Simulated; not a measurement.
# GaSb/InP: band offsets and transmission through a thin layer, part 3 of 4

Aim: the band alignment of GaSb/InP and what a thin layer of the second crystal passes. The lead is GaSb zinc blende(111) and the layer set into it InP zinc blende(111), on a common net of side 4.214 Å (-4.2 % and +0.0 % against typed lattice constants near PBE's). Layer spacings come from each crystal relaxed along the normal on that net, and the joins take bond lengths estimated from both crystals. The first steps treat the bulk crystals alone. LDA has lattice constants of its own, so the true strain differs.

LDA DFT, plane waves, PAW files (the session's first sound run).

So far. Step 5 (Band edges, strain -0.0001, crystal InP zinc …): The searched edges give 0.264 eV, against 0.267 eV on the mesh. Step 6 (Transmission through the layer, stack GaSb 10 / InP 2 …): At the listed wavevectors the lead's channels close after +0.01 eV and open again at +0.26 eV (grid energies). At +0.46 eV, 0.2 eV over the upper of these grid energies, the mean transmission is 0.52, and at -0.19 eV it is 1.7. In the worse lead the potential repeats within 18 meV, which the program lets pass.

### Step 7. Transmission through the layer, stack GaSb 10 / InP 4, barrier thickness 6.93 Å

Level of this step: LDA DFT, plane waves, PAW files; ballistic transmission by layer matching, the first crystal as both leads.

System of this step: GaSb (10) / InP (4). The cell holds 14 atoms: 5 Sb, 5 Ga, 2 P and 2 In. Its edges and angles: a = 4.214 Å, b = 4.214 Å, c = 24.299 Å, α = 95.0°, β = 85.0°, γ = 120.0°. Regions: 0: GaSb, 10 atoms (5 Sb and 5 Ga); 1: InP, 4 atoms (2 P and 2 In). The structure's axis is c.

A thicker layer on the same net, with the same lead.

The input, input.yaml:

```yaml
crystal:
  lattice:
    - [4.214, 0.0, 0.0]
    - [-2.107, 3.6494310515, 0.0]
    - [2.107, -1.2164770172, 24.1770671712]
  atoms:
    - { symbol: Sb, position: [0.0, 0.0, 0.0] }
    - { symbol: Ga, position: [0.320956221, 0.679043779, 0.0371313369] }
    - { symbol: Sb, position: [0.2849585976, 0.7150414024, 0.1451242071] }
    - { symbol: Ga, position: [0.6059148187, 0.3940851813, 0.182255544] }
    - { symbol: Sb, position: [0.5699171953, 0.4300828047, 0.2902484141] }
    - { symbol: Ga, position: [-0.1091265837, 0.1091265837, 0.3273797511] }
    - { symbol: Sb, position: [-0.1451242071, 0.1451242071, 0.4353726212] }
    - { symbol: Ga, position: [0.175832014, 0.824167986, 0.4725039581] }
    - { symbol: Sb, position: [0.1398343906, 0.8601656094, 0.5804968283] }
    - { symbol: Ga, position: [0.4607906116, 0.5392093884, 0.6176281652] }
    - { symbol: P, position: [0.4289408344, 0.5710591656, 0.7131774967] }
    - { symbol: In, position: [-0.2485844003, 0.2485844003, 0.745753201] }
    - { symbol: P, position: [-0.2834556597, 0.2834556597, 0.8503669791] }
    - { symbol: In, position: [0.0390191055, 0.9609808945, 0.8829426834] }
kpoints:
  mp_grid: { grid: [8, 8, 1] }
scf:
  occupations: { method: fermi_dirac, width: 0.02585 }
  max_iter: 120
hamiltonian:
  xc: lda
output:
  eigenvalues: true
  transmission:
    leads: [[4, 6]]
    kpoints: [[0.0, 0.0]]
    e_range: [-1.59, 2.11]
    de: 0.05
  write_potential: true
  write_density: true
  volumetric_format: npy
  elf: true
```

Launch:

```console
$ dft run input.yaml --threads 4 --pin off --max-ram 10240MiB --backend cpu --events-out ev --progress --plain --runs-dir out
```

Numbers of over 12 decimals in the logs are rounded to 6 here.

The log of the run:

```text
Warning: crystal.symmetry: narrowed to the stabiliser of the k-point mesh — unitary ops 6 → 2; excluded 4 operations that carry a point of the 8×8×1 mesh (shift [0, 0, 0]) off the mesh (the run samples exactly the mesh kpoints.mp_grid names, as under crystal.symmetry.detect: false, and its converged state has the mesh's symmetry, not the crystal's; ε∞, the Born charges and the force constants of a linear response (`dielectric:` by the response, `phonons.method: dfpt`) are averaged over those of the crystal's operations that the state keeps within a tolerance, where `mesh_tensors`, `unaveraged_element` or `gamma_mean_max_change_ev_ang2` stands beside them; [rest of the remark cut]
[...]
Crystal: 14 atoms, lattice volume = 371.812 Å³
Basis set: ecut = 420 eV, 7209 PW (Γ)
Bands: 106, of which v1, the nominal top of the filled ones, is band 88 counted from 1 (87 counted from 0)
Symmetry: 2 space group operations
k-points: 21 of 64 (time reversal used)
[...]
SCF iter   1: F=—  HF=-62582.361153 eV  |F-HF|=—  |Δ(HF+E_count)|=         —  Δρ=6.83e-3  dr2=2.42e-1  ethr=1.77e-3  ⟨swp⟩=7.1  Hψ=9908  notcnv=0  defer=13
[...]
SCF iter  10: F=-62582.306687 eV  HF=-62582.306687 eV  |F-HF|=3.00e-9  |Δ(HF+E_count)|=   1.71e-8  Δρ=6.99e-7  dr2=3.95e-9  ethr=5.68e-11  ⟨swp⟩=11.8  Hψ=8358  notcnv=0
SCF 1 converged in 10 iterations: F = -62582.306687 eV  dr2 = 3.95e-9
[...]
transmission: 5 of 34 steps passed
transmission: 9 of 34 steps passed
[...]
transmission: 34 of 34 steps passed
SCF converged after 10 iterations
Free energy (F): -62582.306687 eV
[...]
Internal energy: -62582.305321 eV  (E = F + TS)
E sigma→0 (E₀):  -62582.306004 eV
Entropy (-TS):   -0.001366 eV (-0.098 meV/atom)
Fermi energy:    7.936465 eV
[...]
--- Band table (eV; the first three rows and the last of 21) ---
  k-point 0: bands = [... 84 lower, 7.6753, 7.6753, 7.8772, 7.9317, 7.9317, 8.1749, 8.5886, 8.7881, ... 14 higher]
  k-point 1: bands = [... 84 lower, 7.0974, 7.4606, 7.4747, 7.6844, 8.8515, 9.0276, 9.5165, 9.6304, ... 14 higher]
  k-point 2: bands = [... 84 lower, 6.6337, 6.8919, 6.9299, 7.2085, 9.0964, 9.2217, 9.2914, 9.3728, ... 14 higher]
  k-point 20: bands = [... 84 lower, 6.0227, 6.1941, 6.4439, 6.6227, 8.7451, 8.8085, 8.8473, 8.9312, ... 14 higher]
--- Transmission ---
  basis      : 139 plane waves across, 34 finite elements along
  points     : 1, as listed
[...]
channels       : 2.000000e0 a spin
[...]
junction   : crystal 0 to crystal 0, 8.77 to 29.44 Å
    transmission   : 6.528284e-2 a spin
[...]
```

It took 35 s on 4 threads of Arm Neoverse V2, shared host; peak memory 1.4 GiB.

This step gave:

| Quantity | Value |
| --- | --- |
| free energy | -62582.3067 eV |
| Fermi energy | 7.936 eV |
| potential step in the lower lead | 19.5 meV |

One spin. Table of transmission, mean over the listed wavevectors by energy, zero at the Fermi level:

| energy (eV) | transmission, mean over the listed wavevectors |
| --- | --- |
| -1.390 | 0.942 |
| -1.190 | 0.953 |
| -0.990 | 1.03 |
| -0.790 | 1.07 |
| -0.590 | 1.08 |
| -0.540 | 1.08 |
| -0.390 | 1.07 |
| -0.190 | 0.920 |
| 0.010 | 0.0653 |
| 0.210 | 0 |
| 0.410 | 0.261 |
| 0.610 | 0.157 |
| 0.810 | 0.390 |
| 1.010 | 0.561 |
| 1.060 | 0.578 |
| 1.210 | 0.374 |
| 1.410 | 0 |
| 1.610 | 0 |
| 1.810 | 0 |
| 2.010 | 0 |

Valence density in the ca plane at fractional y = 0.000, with atoms of Sb and In within 0.2 Å of it. It is the smooth field of the valence electrons, not physical close to the nuclei.

Values in units of 1e0 e/Å³, 6 rows by 16 columns, each cell a mean:
```
1.2 0.5 1.6 0.3 0.1 0.1 0.2 0.1 0.1 0.1 0.1 0.1 0.6 2.0 0.3 2.5
0.9 0.5 2.4 0.4 0.0 0.0 0.1 0.0 0.1 0.4 0.3 0.1 0.3 0.2 0.1 0.2
0.1 0.2 0.5 0.3 0.1 0.1 0.1 0.0 0.1 0.4 0.3 0.2 0.3 0.1 0.0 0.1
0.0 0.1 0.3 0.6 0.2 0.5 0.5 0.1 0.0 0.1 0.1 0.1 0.3 0.2 0.1 0.1
0.0 0.0 0.3 0.9 0.3 1.8 1.9 0.1 0.0 0.0 0.0 0.1 0.8 1.8 0.2 0.5
0.2 0.1 0.4 0.4 0.2 0.7 0.8 0.1 0.0 0.0 0.0 0.1 2.1 7.0 0.5 4.4
```
Columns run along c (16.0 Å, from fractional 0.34 to 1.00 of the cell), rows up along a (4.2 Å). Atoms in or near the plane, at fractional coordinates: In at (0.88, 0.04).

Electrostatic potential energy in the ca plane at fractional y = 0.000, with atoms of Sb and In within 0.2 Å of it. With pseudopotentials it is smooth inside the atoms' cores, unlike the true potential.

Values in eV, 6 rows by 16 columns, each cell a mean:
```
-17   6  11  11  12  12  10  -9 -11   3 -16  -3  10  10   7  10
  1   9  11  10  11  12  10  -5  -9   3 -18  -7  11  11  11  11
  8   8   9   3   7  11  11   8   7   9  -2   3  10  10   9  11
  8   8   9  -1   5  11  10  10  11  11   8  -5   5   0  -7   8
 -3   9  10   7   8  11  11  10  11  11   7 -12   0  -8 -18   4
-18   6  11  11  11  12  11   4   4   9   4   1   7   0 -12   6
```
Columns run along c (16.0 Å, from fractional 0.00 to 0.66 of the cell; values clipped at the 3rd and 97th percentile), rows up along a (4.2 Å). Atoms in or near the plane, at fractional coordinates: Sb at (0.00, 0.00).

ELF in the ca plane at fractional y = 0.000, with atoms of Sb and In within 0.2 Å of it. It is the smooth field of the valence electrons, not physical close to the nuclei.

Ten even steps from '0' (0.00) to '9' (0.65), each cell a mean:
```
01465100000000000134422358865568963246777752
34675100001000000134310258853235752012455531
67884111233321000134422358852135651000122211
89864224677753100134444457864446852001122211
56544356778985211235554445777789962124555421
45444467767997411245554222368998654567677741
77644457767998422345542100135654445886556763
89864346778997311345542100014443345975324674
56884213578874211235553210135543345974213575
13575101234432100135554433468975445885424675
00465100011110000134444456777899754676555773
```
Columns run along c (16.0 Å, from fractional 0.00 to 0.66 of the cell), rows up along a (4.2 Å). Atoms in or near the plane, at fractional coordinates: Sb at (0.00, 0.00).

At the listed wavevectors the lead's channels close after +0.01 eV and open again at +0.26 eV (grid energies). At +0.46 eV, 0.2 eV over the upper of these grid energies, the mean transmission is 0.25, and at -0.19 eV it is 0.92. In the worse lead the potential repeats within 20 meV, which the program lets pass.

### Step 8. Transmission through the layer, stack GaSb 10 / InP 6, barrier thickness 10.25 Å

System of this step: GaSb (10) / InP (6). The cell holds 16 atoms: 5 Sb, 5 Ga, 3 P and 3 In. Cell: a = 4.214 Å, b = 4.214 Å, c = 27.601 Å, α = 85.6°, β = 94.4°, γ = 120.0°. Regions: 0: GaSb, 10 atoms (5 Sb and 5 Ga); 1: InP, 6 atoms (3 P and 3 In). The structure's axis is c.

A thicker layer on the same net, with the same lead.

The input, input.yaml:

```yaml
crystal:
  lattice:
    - [4.214, 0.0, 0.0]
    - [-2.107, 3.6494310515, 0.0]
    - [-2.107, 1.2164770172, 27.4939065008]
  atoms:
    - { symbol: Sb, position: [0.0, 0.0, 0.0] }
    - { symbol: Ga, position: [0.3442172823, 0.6557827177, 0.032651847] }
    - { symbol: Sb, position: [0.3758721859, 0.6241278141, 0.1276165576] }
    - { symbol: Ga, position: [0.7200894682, 0.2799105318, 0.1602684045] }
    - { symbol: Sb, position: [0.7517443717, 0.2482556283, 0.2552331152] }
    - { symbol: Ga, position: [0.095961654, -0.095961654, 0.2878849621] }
    - { symbol: Sb, position: [0.1276165576, -0.1276165576, 0.3828496728] }
    - { symbol: Ga, position: [0.4718338399, 0.5281661601, 0.4155015197] }
    - { symbol: Sb, position: [0.5034887435, 0.4965112565, 0.5104662304] }
    - { symbol: Ga, position: [0.8477060258, 0.1522939742, 0.5431180773] }
    - { symbol: P, position: [0.8757134754, 0.1242865246, 0.6271404263] }
    - { symbol: In, position: [0.2185954093, -0.2185954093, 0.6557862279] }
    - { symbol: P, position: [0.2492598323, -0.2492598323, 0.747779497] }
    - { symbol: In, position: [0.5921417662, 0.4078582338, 0.7764252986] }
    - { symbol: P, position: [0.6228061892, 0.3771938108, 0.8684185677] }
    - { symbol: In, position: [0.9656881231, 0.0343118769, 0.8970643693] }
kpoints:
  mp_grid: { grid: [8, 8, 1] }
scf:
  occupations: { method: fermi_dirac, width: 0.02585 }
  max_iter: 120
hamiltonian:
  xc: lda
output:
  eigenvalues: true
  dos: { projected: true, e_range: [-5, 7], de: 0.05 }
  transmission:
    leads: [[4, 6]]
    kpoints: [[0.0, 0.0]]
    e_range: [-1.59, 2.11]
    de: 0.05
  write_potential: true
  write_density: true
  volumetric_format: npy
checkpoint:
  write: b6.run
  compress: false
  write_wavefunctions: false
```

The log of the run:

```text
[...]
Crystal: 16 atoms, lattice volume = 422.821 Å³
Basis set: ecut = 420 eV, 8203 PW (Γ)
Bands: 117, of which v1, the nominal top of the filled ones, is band 97 counted from 1 (96 counted from 0)
Symmetry: 2 space group operations
k-points: 21 of 64 (time reversal used)
[...]
k-point 2: bands = [... 93 lower, 6.5546, 6.7895, 6.8759, 7.1238, 8.7650, 9.1480, 9.2568, 9.3456, ... 16 higher]
  k-point 20: bands = [... 93 lower, 6.0396, 6.3075, 6.4665, 6.5714, 8.3139, 8.7151, 8.7637, 9.0073, ... 16 higher]
--- Transmission ---
  basis      : 139 plane waves across, 40 finite elements along
  points     : 1, as listed
[...]
channels       : 2.000000e0 a spin
[...]
junction   : crystal 0 to crystal 0, 8.77 to 32.76 Å
    transmission   : 7.767278e-3 a spin
[...]
[key lines of the parts left out:]
SCF converged after 9 iterations
Free energy (F): -68765.839423 eV
Fermi energy:    7.848745 eV
```

It took 46 s on 4 threads; peak memory 1.7 GiB.

At the listed wavevectors the lead's channels close after +0.06 eV and open again at +0.26 eV (grid energies). At +0.46 eV, 0.2 eV over the upper of these grid energies, the mean transmission is 0.033, and at -0.14 eV it is 0.40. In the worse lead the potential repeats within 21 meV, which the program lets pass.

### Step 9. Comparing the runs

Times are for 4 threads of Arm Neoverse V2, shared host. Results by setting:

| no. | barrier thickness (Å) | potential step in the lower lead (meV) | time | memory (GiB) |
| --- | --- | --- | --- | --- |
| 1 | 3.62 | 17.8 | 14 s | 1.0 |
| 2 | 6.93 | 19.5 | 35 s | 1.4 |
| 3 | 10.25 | 20.9 | 46 s | 1.7 |

The runs together. Transmission, mean over the listed wavevectors against energy, zero at the Fermi level:

| energy (eV) | 3.62 | 6.93 | 10.25 |
| --- | --- | --- | --- |
| -1.390 | 0.974 | 0.942 | 0.923 |
| -1.190 | 0.978 | 0.953 | 0.928 |
| -1.140 | 1.01 | 0.964 | 1.36 |
| -0.990 | 1.17 | 1.03 | 1.04 |
| -0.790 | 1.39 | 1.07 | 0.993 |
| -0.590 | 1.56 | 1.08 | 0.981 |
| -0.540 | 1.59 | 1.08 | 0.976 |
| -0.390 | 1.68 | 1.07 | 0.947 |
| -0.290 | 1.71 | 1.04 | 0.897 |
| -0.190 | 1.66 | 0.920 | 0.728 |
| 0.010 | 0.403 | 0.0653 | 0.00777 |
| 0.210 | 0 | 0 | 0 |
| 0.410 | 0.283 | 0.261 | 0.347 |
| 0.610 | 0.855 | 0.157 | 0.200 |
| 0.810 | 0.940 | 0.390 | 0.171 |
| 0.860 | 0.946 | 0.445 | 0.160 |
| 1.010 | 0.906 | 0.561 | 0.132 |
| 1.060 | 0.857 | 0.578 | 0.124 |
| 1.210 | 0.156 | 0.374 | 0.0749 |
| 1.410 | 0 | 0 | 0 |
| 1.610 | 0 | 0 | 0 |
| 1.810 | 0 | 0 | 0 |
| 2.010 | 0 | 0 | 0 |

### Step 10. Band offsets

This step: Band offsets by the line-up of averaged potentials, LDA DFT, plane waves, PAW files.

The middles of both crystals in the thickest stack are taken as bulk-like. The averaged potential there ties each bulk run's band edges to one scale.

The input, align.yaml:

```yaml
offset:
  left: { bulk: { run: GaSb.run }, window: [4.87, 10.618], period: 3.5087 }
  right: { bulk: { run: InP.run }, window: [19.83, 23.248], period: 3.3168 }
  interface: { run: b6.run, axis: 3 }
```

Launch:

```console
$ dft align-bands align.yaml -- --threads 4 --pin off
```

The log of the run:

```text
valence offset -0.682 eV, conduction offset -0.600 eV (right less left)
  left: levels by lda on the potential of lda; from 4.87 to 10.62 Å its average varies by 0.0151 eV and climbs by +0.0100; the bulk's density to 0.00 %
  right: levels by lda on the potential of lda; from 19.83 to 23.25 Å its average varies by 0.0106 eV and climbs by -0.0014; the bulk's density to 0.00 %
  line-up -1.2373 eV
```

Elapsed: 0.07 s, on 4 threads.

Numbers from this step:

```yaml
valence_band_offset: -0.6821 eV
conduction_band_offset: -0.6004 eV
line_up_of_the_mean_potentials: -1.237 eV
climb_of_the_potential_across_the_left_window: 0.01004 eV
climb_of_the_potential_across_the_right_window: -0.001416 eV
```

The valence offset is -0.68 eV. Inside the windows the averaged potential varies by 0.015 eV at most, within the program's limit of 0.03 eV. By hand: the valence edge lies +2.931 eV from the mean potential in the first crystal and +3.486 eV in the second, and the means differ by -1.237 eV across the join, so the offset is (+3.486) − (+2.931) + (-1.237) = -0.682 eV.

### Step 11. The alignment as a diagram

This step: Band alignment, LDA DFT, plane waves, PAW files.

No new run: the edges on one scale.

Band alignment, in eV, zero at the valence edge of the left side:

|  | conduction bottom | valence top |
| --- | --- | --- |
| GaSb (LDA) | 0.18 | 0.00 |
| InP (LDA) | -0.42 | -0.68 |

[end of part 3 of 4]

[Logs are printed without paths, hosts, clocks, repeated set-up lines and the standing remarks that a program may print on its own settings, such as how far it seeks lower states.]

[Hosts, paths, dates, database ids (printed as entryN), source tags and the programs' standing remarks are cut or masked in the printed files.]
